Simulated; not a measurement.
# CsNaLi2S2 (built on the sites of a database entry of NaLiS): phonon inputs changed

Which inputs matter for the phonons of CsNaLi2S2 (built on the sites of a database entry of NaLiS), and which break the run?

Calculated with an electronic-structure code; DFT LDA, scalar-relativistic, plane waves, PAW.

Report form: the programs' logs are mostly left out.

The structure was built from a prototype and need not be the compound's stable phase.

## Step 1: Set-up

It takes space group P4mm (No. 99, tetragonal). Conventional cell: a = 4.053 Å, b = 4.053 Å, c = 7.903 Å, α = 90.00°, β = 90.00°, γ = 90.00°. Nearest to Cs lie 5 S at 3.35 to 3.48 Å. Na has 4 Li at 2.81 Å and 5 S at 2.90 to 3.14 Å nearest. Nearest to Li lie 4 S at 2.35 to 2.51 Å. Nearest to S lie 4 Li at 2.51 Å and 4 Na at 2.90 Å and 1 Cs at 3.48 Å. Nearest to S lie 4 Li at 2.35 Å and 1 Na at 3.14 Å and 4 Cs at 3.35 Å. Farther neighbours and most contacts between anions are not listed.

## Step 2: Linear response at the zone centre

The cell comes from relaxations at this level that are not shown. The zone centre comes first: it holds the modes that light can see, as far as symmetry allows. The response to a homogeneous field gives the Born charges and the dielectric tensor.

Contents of input.yaml:

```yaml
crystal:
  lattice:
    - [4.0525419728, 0.0, 0.0]
    - [0.0, 4.0525419728, 0.0]
    - [0.0, 0.0, 7.9034568382]
  atoms:
    - { symbol: Cs, position: [0.5, 0.0, 0.6438186812] }
    - { symbol: Na, position: [0.0, 0.5, 0.2602925597] }
    - { symbol: Li, position: [0.5, 0.5, 0.0147522225] }
    - { symbol: Li, position: [0.0, 0.0, 0.0147522225] }
    - { symbol: S, position: [0.5, 0.0, 0.2030394218] }
    - { symbol: S, position: [0.0, 0.5, 0.863344892] }
kpoints:
  mp_grid: { grid: [8, 8, 4] }
hamiltonian:
  xc: lda
scf:
  occupations: { method: fixed }
output:
  eigenvalues: true
phonons:
  method: dfpt
  dielectric: true
  rigid_motions: translations
```

Launch:

```console
$ dft run input.yaml --threads 8 --pin off --max-ram 14336MiB --backend cpu --events-out ev --progress --plain --runs-dir out
```

The job ended after 83 s (8 threads of Arm Neoverse V2, shared host; peak memory 2.1 GiB; 9.9 min of CPU time).

Numbers from this step:

```yaml
gap_on_the_k_mesh: 2.212 eV
volume_per_atom: 21.63 Å³
sum_rule_residual_before_enforcement: 7.26e-5 eV/Å²
miss_of_the_charge_sum_rule: 0.003069 e
estimated_error_of_the_dielectric_tensor: 0.01121
estimated_error_of_the_born_charges: 0.01189 e
point_group: 4mm
highest_optical_mode_at_the_zone_centre_no_lo_to_term: 463.9 cm⁻¹
lowest_optical_zone_centre_mode: 77.9 cm⁻¹
mean_high_frequency_dielectric_constant: 4.121
largest_born_charge_third_of_the_trace: -2.040 e
mean_static_dielectric_constant: 8.432
top_of_the_zone_centre_spectrum_with_the_field: 480.1 cm⁻¹
```

Without the LO-TO term. Patterns of degenerate modes are one choice out of their space. Modes at Γ, with each element's share of the kinetic energy:

| mode | frequency (cm⁻¹) | symmetry | Cs % | Na % | Li % | S % |
| --- | --- | --- | --- | --- | --- | --- |
| 1 | 0.0 | acoustic | 57 | 10 | 6 | 27 |
| 2 | 0.0 | acoustic | 57 | 10 | 6 | 27 |
| 3 | 0.0 | acoustic | 57 | 10 | 6 | 27 |
| 4 | 77.9 | E | 40 | 24 | 5 | 31 |
| 5 | 77.9 | E | 40 | 24 | 5 | 31 |
| 6 | 114.0 | A1 | 40 | 23 | 3 | 34 |
| 7 | 153.9 | E | 1 | 62 | 8 | 28 |
| 8 | 153.9 | E | 1 | 62 | 8 | 28 |
| 9 | 154.6 | A1 | 2 | 59 | 1 | 38 |
| 10 | 185.5 | E | 1 | 3 | 4 | 92 |
| 11 | 185.5 | E | 1 | 3 | 4 | 92 |
| 12 | 223.1 | A1 | 2 | 7 | 2 | 90 |
| 13 | 283.6 | E | 0 | 0 | 86 | 14 |
| 14 | 283.6 | E | 0 | 0 | 86 | 14 |
| 15 | 338.6 | B1 | 0 | 0 | 100 | 0 |
| 16 | 436.1 | A1 | 0 | 1 | 88 | 11 |
| 17 | 463.9 | E | 0 | 1 | 92 | 8 |
| 18 | 463.9 | E | 0 | 1 | 92 | 8 |

Displacements in mode 5 (77.9 cm⁻¹), the largest set to 1:
```
Cs1  0.01  0.54  0.00
Na2 -0.02 -1.00  0.00
Li3 -0.01 -0.50  0.00
Li4 -0.01 -0.61  0.00
S5  -0.02 -0.87  0.00
S6  -0.01 -0.40  0.00
```

Displacements in mode 8 (153.9 cm⁻¹), the largest set to 1:
```
Cs1  0.01  0.06  0.00
Na2  0.11  1.00  0.00
Li3 -0.03 -0.59  0.00
Li4 -0.07 -0.29  0.00
S5  -0.04 -0.33  0.00
S6  -0.05 -0.47  0.00
```

Before it was imposed, the acoustic sum rule was missed by 7.3e-5 eV/Å² and the charge sum rule by 0.0031 e. Small misses are needed for a sound result but don't prove that mesh and cutoff are converged. The lowest optical mode is real, 77.9 cm⁻¹.

## Step 3: Phonons on a q mesh

Stability and thermal properties need the whole zone. Linear response on a 2×2×2 q mesh gives force constants as far as a supercell of that size would, and the tensors from the zone-centre run are typed in so that the long-range dipole term is interpolated apart.

input.yaml, the sections that differ from step 2:

```yaml
phonons:
  method: dfpt
  qmesh: [2, 2, 2]
  temperatures: { t_max: 1000, t_step: 50 }
  qpath:
    path:
      - [[0.0, 0.0, 0.0], [0.0, 0.5, 0.0], [0.5, 0.5, 0.0], [0.0, 0.0, 0.0], [0.0, 0.0, 0.5], [0.0, 0.5, 0.5], [0.5, 0.5, 0.5], [0.0, 0.0, 0.5]]
      - [[0.0, 0.5, 0.0], [0.0, 0.5, 0.5]]
      - [[0.5, 0.5, 0.0], [0.5, 0.5, 0.5]]
    npoints: 10
  non_analytic_term:
    high_frequency_dielectric_tensor: [[4.1595, 0.0, 0.0], [0.0, 4.1595, 0.0], [0.0, 0.0, 4.043]]
    born_effective_charges:
      - { species: Cs, tensor: [[1.169, 0.0, 0.0], [0.0, 1.169, 0.0], [0.0, 0.0, 1.3403]] }
      - { species: Na, tensor: [[1.1855, 0.0, 0.0], [0.0, 1.1855, 0.0], [0.0, 0.0, 0.9768]] }
      - { species: Li, tensor: [[0.8993, 0.0, 0.0], [0.0, 0.9493, 0.0], [0.0, 0.0, 0.6662]] }
      - { species: Li, tensor: [[0.9493, 0.0, 0.0], [0.0, 0.8993, 0.0], [0.0, 0.0, 0.6662]] }
      - { species: S, tensor: [[-2.1163, 0.0, 0.0], [0.0, -2.1163, 0.0], [0.0, 0.0, -1.8873]] }
      - { species: S, tensor: [[-2.0868, 0.0, 0.0], [0.0, -2.0868, 0.0], [0.0, 0.0, -1.7621]] }
    source: "zone-centre run at this cell"
# crystal, kpoints, hamiltonian, scf, output: as in step 2
```

Run time: 3.6 min. Hardware: 8 threads; peak memory 1 GiB; 27 min of CPU time.

This step gave:

* sum-rule residual before enforcement: 3.61e-5 eV/Å²
* lowest frequency on the path: 0 cm⁻¹
* highest frequency on the path or at a solved wavevector: 519.6 cm⁻¹
* lowest mode on the q mesh (acoustic modes at Γ apart): 14.79 cm⁻¹

Frequencies (cm⁻¹) solved at each irreducible wavevector; negative means imaginary. Frequencies by wavevector, by row:

| q in reciprocal lattice units | star | mode 1 | mode 2 | mode 3 | mode 4 | mode 16 | mode 17 | mode 18 |
| --- | --- | --- | --- | --- | --- | --- | --- | --- |
| 0 0 0 | 1 | 0 | 0 | 0 | 77.9 | 436.1 | 463.9 | 463.9 |
| 0 0 -0.5 | 1 | 14.8 | 14.8 | 62.5 | 73.1 | 459.1 | 463.9 | 463.9 |
| 0 -0.5 0 | 2 | 54.1 | 62.6 | 70.7 | 121 | 393.6 | 460.3 | 468.2 |
| 0 -0.5 -0.5 | 2 | 54.1 | 62.2 | 64.2 | 121.8 | 391.7 | 460.4 | 468.6 |
| -0.5 -0.5 0 | 1 | 67.7 | 67.7 | 69.3 | 121.9 | 391.6 | 401.5 | 519.6 |
| -0.5 -0.5 -0.5 | 1 | 66.2 | 68.7 | 68.7 | 129.5 | 385.6 | 401.5 | 519.1 |

Symmetry leaves 6 wavevectors to solve. The lowest mode among them, the acoustic zeros apart, lies at q = (0, 0, -0.5) and is real, 14.8 cm⁻¹.

## Step 4: Test: a path without a q mesh

The change under test: a path without a q mesh. Against the base run the input also has no typed dielectric and Born tensors and a cap on SCF iterations.

input.yaml, the sections that differ from step 3:

```yaml
scf:
  occupations: { method: fixed }
  max_iter: 50
phonons:
  method: dfpt
  qpath: { path: [[0, 0, 0], [0.5, 0, 0]], npoints: 10 }
# crystal, kpoints, hamiltonian, output: as in step 3
```

The job ended after 0.02 s (8 threads; peak memory 0.031 GiB).

The program refused the input before any cycle.

The program's message: “Error: invalid value for `phonons.qpath`: set with method: dfpt but no qmesh — the dispersion is interpolated from the force constants that qmesh's solves give; without qmesh the run has at most the z …”

The fault put into the input: a path without a q mesh.

## Step 5: Test: Fermi-Dirac smearing 0.025 eV

The change under test: Fermi-Dirac smearing 0.025 eV. Smearing changes how the states near the Fermi level or the gap screen a displacement. Against the base run the input also has no typed dielectric and Born tensors.

input.yaml, the sections that differ from step 4:

```yaml
scf:
  occupations: { method: fermi_dirac, width: 0.025 }
phonons:
  method: dfpt
  qmesh: [2, 2, 2]
  temperatures: { t_max: 1000, t_step: 50 }
  qpath:
    path:
      - [[0.0, 0.0, 0.0], [0.0, 0.5, 0.0], [0.5, 0.5, 0.0], [0.0, 0.0, 0.0], [0.0, 0.0, 0.5], [0.0, 0.5, 0.5], [0.5, 0.5, 0.5], [0.0, 0.0, 0.5]]
      - [[0.0, 0.5, 0.0], [0.0, 0.5, 0.5]]
      - [[0.5, 0.5, 0.0], [0.5, 0.5, 0.5]]
    npoints: 10
# crystal, kpoints, hamiltonian, output: as in step 4
```

The job ended after 4 min (8 threads; peak memory 1.6 GiB; 30 min of CPU time).

Numbers from this step:

```yaml
sum_rule_residual_before_enforcement: 6.01e-5 eV/Å²
miss_of_the_charge_sum_rule: 0.003066 e
```

Frequencies (cm⁻¹) solved at each irreducible wavevector; negative means imaginary. Frequencies by wavevector, by row:

(Unchanged from step 3.)

Without the LO-TO term. Patterns of degenerate modes are one choice out of their space. Modes at Γ, with each element's share of the kinetic energy:

(Unchanged from step 2.)

With Fermi-Dirac smearing 0.025 eV the modes on the same q mesh, paired by rank, move by less than 0.1 cm⁻¹. The gap is many times the width, so the smearing changes the occupations by next to nothing.

## Step 6: Summary of results

| Property | Result |
| --- | --- |
| highest optical mode at the zone centre (no LO-TO term), base | 464 cm⁻¹ |
| lowest optical zone-centre mode, base | 77.9 cm⁻¹ |
| highest optical mode at the zone centre (no LO-TO term), Fermi-Dirac smearing 0.025 eV | 464 cm⁻¹ |
| lowest optical zone-centre mode, Fermi-Dirac smearing 0.025 eV | 77.9 cm⁻¹ |

In words: With a path without a q mesh the run was refused at the start: a path without a q mesh. With Fermi-Dirac smearing 0.025 eV the modes on the same q mesh, paired by rank, move by less than 0.1 cm⁻¹. The gap is many times the width, so the smearing changes the occupations by next to nothing. The q mesh stands for a supercell only 8.1 Å across, so branches between the solved wavevectors are rough. The program warns that the interpolation holds no quadrupole term, so branches close to Γ can be off in this crystal. Spin-orbit coupling is left out, which can matter for the heavy elements here. The starting cell was built on a prototype and not taken from a measurement, so the phase need not exist. These are harmonic frequencies at zero temperature: anharmonic shifts, linewidths and thermal expansion are left out.

[Logs are printed without paths, hosts, clocks, repeated set-up lines and the standing remarks that a program may print on its own settings, such as how far it seeks lower states.]

[Hosts, paths, dates, database ids (printed as entryN), source tags and the programs' standing remarks are cut or masked in the printed files.]
